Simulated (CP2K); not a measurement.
## NEXAFS of dicyanamide from linear-response TDDFT

Where do the core excitations of dicyanamide lie (C K and N K edges), and which settings decide that?

Calculated with CP2K 2026.2; linear-response TDDFT with core-valence separation, all-electron GAPW.

Most raw output is cut from this account.

**1. The structure**

Bond lengths: N1–C2 1.161 Å, C2–N3 1.462 Å, N3–C4 1.462 Å, C4–N5 1.161 Å. Angles: N1–C2–N3 177.9°, C2–N3–C4 109.7°, N3–C4–N5 177.9°.

**2. Relaxing the start structure**

The start structure is a rough guess, built from the bonding pattern.

run.inp reads:

```
&GLOBAL
  PROJECT mol
  RUN_TYPE GEO_OPT
  PRINT_LEVEL LOW
  PREFERRED_DIAG_LIBRARY SCALAPACK
&END GLOBAL
&MOTION
  &GEO_OPT
    OPTIMIZER BFGS
    MAX_ITER 60
    MAX_FORCE 6.0E-4
    MAX_DR 6.0E-3
    RMS_DR 3.0E-3
  &END GEO_OPT
&END MOTION
&FORCE_EVAL
  &DFT
    BASIS_SET_FILE_NAME BASIS_MOLOPT_UZH
    POTENTIAL_FILE_NAME POTENTIAL_UZH
    CHARGE -1
    &MGRID
      CUTOFF 320
      REL_CUTOFF 40
    &END MGRID
    &POISSON
      PERIODIC NONE
      PSOLVER WAVELET
    &END POISSON
    &SCF
      EPS_SCF 1.0E-6
      MAX_SCF 60
    &END SCF
    &XC
      &XC_FUNCTIONAL PBE
      &END XC_FUNCTIONAL
    &END XC
  &END DFT
  &SUBSYS
    &CELL
      ABC 12 12 12
      PERIODIC NONE
    &END CELL
    &TOPOLOGY
      &CENTER_COORDINATES
      &END CENTER_COORDINATES
    &END TOPOLOGY
    &COORD
      N    -2.078600   -0.808900    0.178600
      C    -1.175900   -0.164800   -0.165700
      N    -0.072000    0.672900   -0.632300
      C     1.162700    0.288100    0.049800
      N     2.163800    0.012700    0.569700
    &END COORD
    &KIND N
      BASIS_SET TZV2P-MOLOPT-PBE-GTH-q5
      POTENTIAL GTH-PBE-q5
    &END KIND
    &KIND C
      BASIS_SET TZV2P-MOLOPT-PBE-GTH-q4
      POTENTIAL GTH-PBE-q4
    &END KIND
  &END SUBSYS
&END FORCE_EVAL
```

Command:

```bash
$ OMP_NUM_THREADS=2 cp2k.psmp -i run.inp -o run.out
```

Elapsed: 9.1 min, on 2 threads of Arm Neoverse V1, shared host; peak memory 0.99 GiB.

The optimisation converged. Bond lengths (Å): N1–C2 1.186, C2–N3 1.312, N3–C4 1.313, C4–N5 1.186.

**3. C K edge, PBEh(45%), aug-cc-pVTZ**

One atom of each bonding pattern is excited: C2 (bonded to 2 N), counted 2 times.

run.inp reads:

```
&GLOBAL
  PROJECT mol
  RUN_TYPE ENERGY
  PRINT_LEVEL LOW
  PREFERRED_DIAG_LIBRARY SCALAPACK
&END GLOBAL
&FORCE_EVAL
  &DFT
    BASIS_SET_FILE_NAME EMSL_BASIS_SETS
    POTENTIAL_FILE_NAME POTENTIAL
    AUTO_BASIS RI_XAS MEDIUM
    CHARGE -1
    &MGRID
      CUTOFF 300
      REL_CUTOFF 50
      NGRIDS 5
    &END MGRID
    &QS
      METHOD GAPW
    &END QS
    &POISSON
      PERIODIC NONE
      PSOLVER WAVELET
    &END POISSON
    &SCF
      SCF_GUESS ATOMIC
      EPS_SCF 1.0E-07
      MAX_SCF 60
    &END SCF
    &XC
      &XC_FUNCTIONAL
        &HYB_GGA_XC_PBEH
          _BETA 0.45
        &END HYB_GGA_XC_PBEH
      &END XC_FUNCTIONAL
      &HF
        FRACTION 0.45
        &MEMORY
          MAX_MEMORY 3600
        &END MEMORY
      &END HF
    &END XC
    &XAS_TDP
      &DONOR_STATES
        DEFINE_EXCITED BY_INDEX
        ATOM_LIST 2
        STATE_TYPES 1s
        N_SEARCH 5
        LOCALIZE
      &END DONOR_STATES
      TAMM_DANCOFF T
      N_EXCITED 30
      GRID C 150 200
      &KERNEL
        RI_REGION 3
        &XC_FUNCTIONAL
          &HYB_GGA_XC_PBEH
            _BETA 0.45
          &END HYB_GGA_XC_PBEH
        &END XC_FUNCTIONAL
        &EXACT_EXCHANGE
          FRACTION 0.45
        &END EXACT_EXCHANGE
      &END KERNEL
    &END XAS_TDP
    &LOCALIZE
    &END LOCALIZE
  &END DFT
  &SUBSYS
    &CELL
      ABC 13 13 13
      PERIODIC NONE
    &END CELL
    &TOPOLOGY
      &CENTER_COORDINATES
      &END CENTER_COORDINATES
    &END TOPOLOGY
    &COORD
      N    -2.200565   -0.679681    0.022053
      C    -1.141938   -0.172095   -0.143114
      N    -0.045924    0.489058   -0.429687
      C     1.135673    0.238743    0.084682
      N     2.252755    0.123974    0.466065
    &END COORD
    &KIND N
      BASIS_SET aug-cc-pVTZ
      POTENTIAL ALL
    &END KIND
    &KIND C
      BASIS_SET aug-cc-pVTZ
      POTENTIAL ALL
    &END KIND
  &END SUBSYS
&END FORCE_EVAL
```

Wall time 87 s (2 threads); peak memory 3 GiB; 2.5 min of CPU time.

230 basis functions. The leading line of an atom is its first one with 35 % of the strongest within 2.5 eV of its lowest line over the strength cut. The first lines with a strength over 0.0015, states within 0.01 eV together:

| atom | energy (eV) | states | strength, one atom |
| --- | --- | --- | --- |
| C2 (bonded to 2 N), 2 alike | 283.16 | 1 | 0.0646 |
|  | 283.57 | 1 | 0.0658 |
|  | 284.67 | 1 | 0.0026 |
|  | 286.85 | 1 | 0.0079 |
|  | 288.17 | 1 | 0.0039 |
|  | 290.30 | 1 | 0.0021 |
|  | 291.08 | 1 | 0.0083 |

On this uncorrected scale the thresholds (GW2X ionisation energy less its shift, from the run below) lie at C2 282.9 eV; lines above them are discretised continuum.

Broadened with Gaussians of full width 0.5 eV, alike atoms added (oscillator strength per eV; rows of zeros left out):

| E (eV) | sum |
| --- | --- |
| 282.50 | 0.002 |
| 282.75 | 0.039 |
| 283.00 | 0.191 |
| 283.25 | 0.299 |
| 283.50 | 0.299 |
| 283.75 | 0.180 |
| 284.00 | 0.033 |
| 284.25 | 0.003 |
| 284.50 | 0.007 |
| 284.75 | 0.009 |
| 285.00 | 0.003 |
| 285.75 | 0.001 |
| 286.00 | 0.001 |
| 286.25 | 0.003 |
| 286.50 | 0.013 |
| 286.75 | 0.029 |
| 287.00 | 0.024 |
| 287.25 | 0.006 |
| 287.50 | 0.002 |
| 287.75 | 0.004 |
| 288.00 | 0.014 |
| 288.25 | 0.016 |
| 288.50 | 0.008 |
| 288.75 | 0.006 |
| 289.00 | 0.006 |
| 289.25 | 0.005 |
| 289.50 | 0.002 |
| 289.75 | 0.002 |
| 290.00 | 0.004 |
| 290.25 | 0.009 |
| 290.50 | 0.008 |
| 290.75 | 0.013 |
| 291.00 | 0.032 |
| 291.25 | 0.032 |
| 291.50 | 0.014 |
| 291.75 | 0.003 |
| 292.00 | 0.001 |
| 292.25 | 0.005 |
| 292.50 | 0.014 |
| 292.75 | 0.013 |
| 293.00 | 0.009 |
| 293.25 | 0.016 |
| 293.50 | 0.011 |
| 293.75 | 0.004 |
| 294.00 | 0.010 |

**4. GW2X correction, C K edge**

Changed: GW2X switched on. The orbitals of the earlier run with this functional and basis are copied in, so most of the SCF is skipped.

run.inp, as its differences from that of step 3:

```diff
@@ -25,3 +25,3 @@
     &SCF
-      SCF_GUESS ATOMIC
+      SCF_GUESS RESTART
       EPS_SCF 1.0E-07
@@ -64,2 +64,4 @@
       &END KERNEL
+      &GW2X
+      &END GW2X
     &END XAS_TDP
```

It took 34 s on 2 threads; peak memory 3.3 GiB.

The closing ENERGY line (-239.172 Ha) differs from the SCF total energy (-240.303 Ha); it is printed after the GW2X step and isn't used here.

Against PBEh(45%) in aug-cc-pVTZ, the leading line moves by +4.85 eV, to 288.01 eV.

| atom | GW2X shift (eV) | core ionisation energy (eV) | leading line (eV) | term value (eV) |
| --- | --- | --- | --- | --- |
| C2 | 4.85 | 287.75 | 288.01 | -0.26 |

**5. N K edge, PBEh(45%), aug-cc-pVTZ**

One atom of each bonding pattern is excited: N1 (bonded to C), counted 2 times and N3 (bonded to 2 C).

run.inp, as its differences from that of step 4:

```diff
@@ -45,4 +45,4 @@
         DEFINE_EXCITED BY_INDEX
-        ATOM_LIST 2
-        STATE_TYPES 1s
+        ATOM_LIST 1 3
+        STATE_TYPES 1s 1s
         N_SEARCH 5
@@ -52,3 +52,3 @@
       N_EXCITED 30
-      GRID C 150 200
+      GRID N 150 200
       &KERNEL
@@ -64,4 +64,2 @@
       &END KERNEL
-      &GW2X
-      &END GW2X
     &END XAS_TDP
```

The job ended after 36 s (2 threads; peak memory 3 GiB; 66 s of CPU time).

230 basis functions. The leading line of an atom is its first one with 35 % of the strongest within 2.5 eV of its lowest line over the strength cut. The first lines with a strength over 0.0015, states within 0.01 eV together:

| atom | energy (eV) | states | strength, one atom |
| --- | --- | --- | --- |
| N1 (bonded to C), 2 alike | 395.47 | 1 | 0.0512 |
|  | 396.06 | 1 | 0.0470 |
|  | 397.71 | 1 | 0.0026 |
|  | 398.55 | 1 | 0.0017 |
|  | 399.03 | 1 | 0.0017 |
|  | 399.81 | 1 | 0.0041 |
|  | 399.87 | 1 | 0.0016 |
| N3 (bonded to 2 C) | 397.74 | 1 | 0.0032 |
|  | 398.66 | 1 | 0.0064 |
|  | 398.82 | 1 | 0.0176 |
|  | 398.90 | 1 | 0.0069 |
|  | 398.97 | 2 | 0.0027 |
|  | 399.86 | 1 | 0.0338 |
|  | 400.60 | 1 | 0.0055 |

On this uncorrected scale the thresholds (GW2X ionisation energy less its shift, from the run below) lie at N1 394.9 and N3 396.0 eV; lines above them are discretised continuum.

Broadened with Gaussians of full width 0.5 eV, alike atoms added (oscillator strength per eV; rows of zeros left out):

| E (eV) | sum | N1 | N3 |
| --- | --- | --- | --- |
| 394.75 | 0.001 | 0.001 | 0.000 |
| 395.00 | 0.018 | 0.018 | 0.000 |
| 395.25 | 0.115 | 0.115 | 0.000 |
| 395.50 | 0.194 | 0.194 | 0.000 |
| 395.75 | 0.141 | 0.141 | 0.000 |
| 396.00 | 0.178 | 0.178 | 0.000 |
| 396.25 | 0.118 | 0.118 | 0.000 |
| 396.50 | 0.023 | 0.023 | 0.000 |
| 396.75 | 0.005 | 0.005 | 0.000 |
| 397.00 | 0.002 | 0.002 | 0.000 |
| 397.25 | 0.002 | 0.001 | 0.000 |
| 397.50 | 0.010 | 0.007 | 0.003 |
| 397.75 | 0.018 | 0.012 | 0.006 |
| 398.00 | 0.009 | 0.006 | 0.003 |
| 398.25 | 0.007 | 0.003 | 0.003 |
| 398.50 | 0.031 | 0.008 | 0.023 |
| 398.75 | 0.064 | 0.008 | 0.056 |
| 399.00 | 0.050 | 0.007 | 0.043 |
| 399.25 | 0.015 | 0.004 | 0.011 |
| 399.50 | 0.024 | 0.008 | 0.016 |
| 399.75 | 0.079 | 0.023 | 0.056 |
| 400.00 | 0.076 | 0.025 | 0.051 |
| 400.25 | 0.027 | 0.012 | 0.015 |
| 400.50 | 0.019 | 0.009 | 0.010 |
| 400.75 | 0.036 | 0.023 | 0.013 |
| 401.00 | 0.056 | 0.035 | 0.021 |
| 401.25 | 0.037 | 0.019 | 0.019 |
| 401.50 | 0.010 | 0.005 | 0.005 |
| 401.75 | 0.007 | 0.005 | 0.003 |
| 402.00 | 0.018 | 0.011 | 0.007 |
| 402.25 | 0.034 | 0.021 | 0.013 |
| 402.50 | 0.034 | 0.017 | 0.017 |
| 402.75 | 0.021 | 0.006 | 0.016 |
| 403.00 | 0.020 | 0.010 | 0.010 |
| 403.25 | 0.036 | 0.024 | 0.012 |
| 403.50 | 0.035 | 0.020 | 0.015 |
| 403.75 | 0.021 | 0.011 | 0.010 |
| 404.00 | 0.024 | 0.004 | 0.021 |
| 404.25 | 0.035 | 0.001 | 0.035 |
| 404.50 | 0.026 | 0.004 | 0.021 |
| 404.75 | 0.032 | 0.022 | 0.010 |
| 405.00 | 0.035 | 0.027 | 0.007 |
| 405.25 | 0.039 | 0.009 | 0.029 |
| 405.50 | 0.057 | 0.005 | 0.052 |
| 405.75 | 0.049 | 0.022 | 0.027 |
| 406.00 | 0.043 | 0.039 | 0.004 |

**6. GW2X correction, N K edge**

Changed: GW2X switched on. The orbitals of the earlier run with this functional and basis are copied in, so most of the SCF is skipped.

run.inp, as its differences from that of step 5:

```diff
@@ -64,2 +64,4 @@
       &END KERNEL
+      &GW2X
+      &END GW2X
     &END XAS_TDP
```

Elapsed: 40 s, on 2 threads; peak memory 3.4 GiB; 72 s of CPU time.

The closing ENERGY line (-239.172 Ha) differs from the SCF total energy (-240.303 Ha); it is printed after the GW2X step and isn't used here.

Against PBEh(45%) in aug-cc-pVTZ, the leading lines move by +3.12 eV (N1, to 398.59) and +3.00 eV (N3, to 401.82).

| atom | GW2X shift (eV) | core ionisation energy (eV) | leading line (eV) | term value (eV) |
| --- | --- | --- | --- | --- |
| N1 | 3.12 | 398.03 | 398.59 | -0.56 |
| N3 | 3.01 | 399.04 | 401.82 | -2.78 |

**7. Another functional, C K edge**

Changed: functional from PBEh(45%) to PBE.

run.inp, as its differences from that of step 3:

```diff
@@ -31,12 +31,5 @@
       &XC_FUNCTIONAL
-        &HYB_GGA_XC_PBEH
-          _BETA 0.45
-        &END HYB_GGA_XC_PBEH
+        &PBE
+        &END PBE
       &END XC_FUNCTIONAL
-      &HF
-        FRACTION 0.45
-        &MEMORY
-          MAX_MEMORY 3600
-        &END MEMORY
-      &END HF
     &END XC
@@ -56,9 +49,5 @@
         &XC_FUNCTIONAL
-          &HYB_GGA_XC_PBEH
-            _BETA 0.45
-          &END HYB_GGA_XC_PBEH
+          &PBE
+          &END PBE
         &END XC_FUNCTIONAL
-        &EXACT_EXCHANGE
-          FRACTION 0.45
-        &END EXACT_EXCHANGE
       &END KERNEL
```

The job ended after 61 s (2 threads; peak memory 1.3 GiB).

Against PBEh(45%) in aug-cc-pVTZ, the leading line moves by -12.44 eV, to 270.72 eV; the strength of C2's goes from 0.0646 to 0.0137, so the two may not be the same state. The next line of C2 over the strength cut lies 0.17 eV higher, against 0.41.

**8. Another functional, N K edge**

Changed: functional from PBEh(45%) to PBE. The orbitals of the earlier run with this functional and basis are copied in, so most of the SCF is skipped.

run.inp, as its differences from that of step 5:

```diff
@@ -31,12 +31,5 @@
       &XC_FUNCTIONAL
-        &HYB_GGA_XC_PBEH
-          _BETA 0.45
-        &END HYB_GGA_XC_PBEH
+        &PBE
+        &END PBE
       &END XC_FUNCTIONAL
-      &HF
-        FRACTION 0.45
-        &MEMORY
-          MAX_MEMORY 3600
-        &END MEMORY
-      &END HF
     &END XC
@@ -56,9 +49,5 @@
         &XC_FUNCTIONAL
-          &HYB_GGA_XC_PBEH
-            _BETA 0.45
-          &END HYB_GGA_XC_PBEH
+          &PBE
+          &END PBE
         &END XC_FUNCTIONAL
-        &EXACT_EXCHANGE
-          FRACTION 0.45
-        &END EXACT_EXCHANGE
       &END KERNEL
```

The job ended after 15 s (2 threads; peak memory 1.3 GiB).

Against PBEh(45%) in aug-cc-pVTZ, the leading line moves by -15.48 eV, to 379.99 eV; the strength of N1's goes from 0.0512 to 0.0073, so the two may not be the same state. For N3 the rule picks another line of the list in the two runs, so no shift is given. The next line of N1 over the strength cut lies 0.19 eV higher, against 0.59.

**9. Another basis, C K edge**

Changed: basis from aug-cc-pVTZ to pc-2.

run.inp, as its differences from that of step 3:

```diff
@@ -85,3 +85,3 @@
     &KIND N
-      BASIS_SET aug-cc-pVTZ
+      BASIS_SET pc-2
       POTENTIAL ALL
@@ -89,3 +89,3 @@
     &KIND C
-      BASIS_SET aug-cc-pVTZ
+      BASIS_SET pc-2
       POTENTIAL ALL
```

The job ended after 54 s (2 threads; peak memory 1.5 GiB).

Against PBEh(45%) in aug-cc-pVTZ, the leading line moves by +0.16 eV, to 283.32 eV; the strength of C2's goes from 0.0646 to 0.0675.

| atom | energy (eV) | states | strength, one atom |
| --- | --- | --- | --- |
| C2 (bonded to 2 N), 2 alike | 283.32 | 1 | 0.0675 |
|  | 283.73 | 1 | 0.0674 |
|  | 286.07 | 1 | 0.0037 |
|  | 287.02 | 1 | 0.0071 |

**10. Another basis, N K edge**

Changed: basis from aug-cc-pVTZ to pc-1.

run.inp, as its differences from that of step 5:

```diff
@@ -25,3 +25,3 @@
     &SCF
-      SCF_GUESS RESTART
+      SCF_GUESS ATOMIC
       EPS_SCF 1.0E-07
@@ -85,3 +85,3 @@
     &KIND N
-      BASIS_SET aug-cc-pVTZ
+      BASIS_SET pc-1
       POTENTIAL ALL
@@ -89,3 +89,3 @@
     &KIND C
-      BASIS_SET aug-cc-pVTZ
+      BASIS_SET pc-1
       POTENTIAL ALL
```

The job ended after 37 s (2 threads; peak memory 1.2 GiB; 56 s of CPU time).

Against PBEh(45%) in aug-cc-pVTZ, the leading line moves by -0.07 eV, to 395.40 eV. For N3 the rule picks another line of the list in the two runs, so no shift is given.

| atom | energy (eV) | states | strength, one atom |
| --- | --- | --- | --- |
| N1 (bonded to C), 2 alike | 395.40 | 1 | 0.0529 |
|  | 395.98 | 1 | 0.0473 |
|  | 399.76 | 1 | 0.0140 |
|  | 401.71 | 1 | 0.0027 |
| N3 (bonded to 2 C) | 398.63 | 1 | 0.0270 |
|  | 398.76 | 1 | 0.0076 |
|  | 399.81 | 1 | 0.0043 |
|  | 399.84 | 1 | 0.0455 |

**11. The C K edge level by level**

| level | exact exchange (%) | C2 (eV) |
| --- | --- | --- |
| PBE | 0 | 270.72 |
| PBEh(45%) | 45 | 283.16 |
| PBEh(45%) + GW2X | 45 | 288.01 |

Leading lines.

**12. The N K edge level by level**

| level | exact exchange (%) | N1 (eV) | N3 (eV) |
| --- | --- | --- | --- |
| PBE | 0 | 379.99 | 381.71 |
| PBEh(45%) | 45 | 395.47 | 398.82* |
| PBEh(45%) + GW2X | 45 | 398.59 | 401.82* |

Leading lines; a star marks one with a weaker line over the strength cut below it.

**13. What came out**

| Item | Value |
| --- | --- |
| C 1s ionisation energy, PBEh(45%) + GW2X | C2 287.75 eV |
| N 1s ionisation energy, PBEh(45%) + GW2X | N1 398.03 and N3 399.04 eV |
| C K edge, leading lines, PBEh(45%) + GW2X | C2 288.01 eV |
| N K edge, leading lines, PBEh(45%) + GW2X | N1 398.59 eV and N3 401.82 eV |

What this shows: At the C K edge the leading line of C2 moves from 270.7 eV (PBE) to 283.2 eV (PBEh(45%)); with GW2X it lies at 288.0 eV (PBEh(45%)). At the N K edge the leading line of N1 moves from 380.0 eV (PBE) to 395.5 eV (PBEh(45%)); with GW2X it lies at 398.6 eV (PBEh(45%)). At PBEh(45%) + GW2X the leading lines run from N1 (bonded to C) to N3 (bonded to 2 C) over 3.23 eV. Lines are vertical, at one geometry, with no vibrational structure. GW2X ionisation energies and lines can be off by 1 to 2 eV either way, and a good line position may hide errors that cancel. These values hold no scalar relativity, about 0.1 eV for C 1s. Rydberg lines, and the discretised continuum above threshold, depend on the basis and the box. The ion (charge -1) is isolated, with no counter-ion or solvent. In an isolated anion many lines lie above the ionisation threshold and are held only by the finite basis.

[Logs are printed without paths, hosts, clocks, repeated set-up lines and the standing remarks that a program may print on its own settings, such as how far it seeks lower states.]

[Hosts, paths, dates, database ids (printed as entryN), source tags and the programs' standing remarks are cut or masked in the printed files.]
